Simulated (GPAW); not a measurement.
Entries from a set of simulations; values are calculated unless marked as measured.

Cl/Cu(100): work function by functional and basis. The cell holds 5 atoms: 4 Cu and 1 Cl. Its edges and angles: a = 2.553 Å, b = 2.553 Å, c = 21.012 Å, α = 90.0°, β = 90.0°, γ = 90.0°. Vacuum lies along c. The calculation used GPAW, PAW setups; slab in vacuum (and 2 further levels or steps) in GPAW 26.7.0, with mode pw, cutoff 400 eV, PBE, k mesh (12, 12), fermi-dirac smearing, smearing width 0.1 eV, nbands 160, dipole on, probe 4.8 Å in one of its runs. The work function, upper and lower face is 5.523 and 4.455 eV and the dipole along the normal is -0.0385 e Å. It took 10 runs, 49 min in all on 1 thread of Arm Neoverse V1, shared host (the runs of this entry). With plane waves and PBE the work function is 5.52 eV on the upper face and 4.45 eV on the lower. The two faces differ by 1.1 eV, the step that the slab's dipole makes (e p/(ε0 A) gives 1.1 eV), so the dipole layer is needed. This run has no spin polarisation, although Cu can carry a moment. The in-plane lattice was kept as typed, which isn't the functional's own and leaves some strain; spin-orbit coupling and temperature are left out.

[Hosts, paths, dates, database ids (printed as entryN), source tags and the programs' standing remarks are cut or masked in the printed files.]
